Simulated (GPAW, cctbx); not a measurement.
# Al under hydrostatic strain (PBE): the 111 structure factor

Question: how do the X-ray and electron structure factors of 111 follow the lattice constant, and does the bonding part keep its size?

Al (Fm-3m, 4 atoms in the cube) is run at 7 fixed lattice constants; settings at the smallest: PBE, 600 eV, 13×13×13 k-points, Fermi–Dirac width 0.1 eV. All densities: GPAW, PBE, all-electron density rebuilt from PAW, static atoms, no spin–orbit coupling; “free” means superposed spherical PBE atoms. F and V are absolute values.

```
 a (Å)   d (Å)  F free (e)  F crystal (e)  ΔF (e)  V free (V)  V crystal (V)  Δρ at the bond midpoint (e/Å³)
3.8784  2.2392       35.26          35.00   -0.27       6.593          6.698                           +0.02
3.9390  2.2742       35.46          35.19   -0.27       6.415          6.521                           +0.02
4.0400  2.3325       35.78          35.50   -0.28       6.133          6.240                           +0.02
4.0925  2.3628       35.95          35.66   -0.29       5.993          6.100                           +0.02
4.1450  2.3931       36.11          35.82   -0.29       5.857          5.965                           +0.02
4.2016  2.4258       36.28          35.98   -0.30       5.715          5.824                           +0.02
```

**Problem.** Fit |V(111)| of the crystal against a and predict it at a = 3.9915 Å.

Take x = a − 4. Least squares by hand for |V| = A + B·x, n = 6: Σx = 0.29650, Σy = 37.3480, Σx² = 0.090331, Σxy = 1.6406. B = (nΣxy − ΣxΣy)/(nΣx² − (Σx)²) = -2.7085, A = (Σy − BΣx)/n = 6.3585. Residuals: +0.010, -0.003, -0.010, -0.008, -0.001, +0.012 V.

At x = -0.0085 the line gives 6.382 V.

A parabola through the same points has an x² coefficient of +0.8095 (r.m.s. residual 0.000, against 0.008 for the line) and gives 6.373 V.

The withheld run gives 6.373 V: the line misses by +0.009 and the parabola by 0.000 V, on a range of 0.874 V across the series. Its full row: a (Å) 3.9915, d (Å) 2.3045, F free (e) 35.63, F crystal (e) 35.35, ΔF (e) -0.28, V free (V) 6.266, V crystal (V) 6.373, Δρ at the bond midpoint (e/Å³) +0.02.

|V| falls by 0.109 V, or 1.8 %, for each per cent of expansion. The bonding part ΔF goes from -0.27 e at the smallest cell to -0.30 e at the largest, so it grows as the cell expands. In V it is worth +1.6 to +1.9 %.

Measured cost of this study's runs, whether or not they are used above (Al), on shared hosts:

| program | run | level | atoms | k-mesh | cutoff | hardware | runs | wall time |
| --- | --- | --- | --- | --- | --- | --- | --- | --- |
| GPAW | SCF and density | PBE | 1 | 13×13×13 | 600 eV | 4 MPI ranks of Arm Neoverse V2 | 2 | 3.5 s each |
| cctbx | structure factors | – | – | – | – | 1 thread of Arm Neoverse V2 | 5 | 0.24 to 0.31 s each |
| GPAW | SCF and density | PBE | 1 | 13×13×13 | 600 eV | 4 MPI ranks of Arm Neoverse N1 | 2 | 6 to 6.9 s each |
| cctbx | structure factors | – | – | – | – | 1 thread of Arm Neoverse N1 | 2 | 0.4 to 0.41 s each |
| GPAW | SCF and density | PBE | 1 | 12×12×12 | 600 eV | 4 MPI ranks of Arm Neoverse V2 | 3 | 3.6 to 4.1 s each |

Each time is that of one step. Some steps read the files of earlier runs, which need not all be listed here.

[Logs are printed without paths, hosts, clocks, repeated set-up lines and the standing remarks that a program may print on its own settings, such as how far it seeks lower states.]
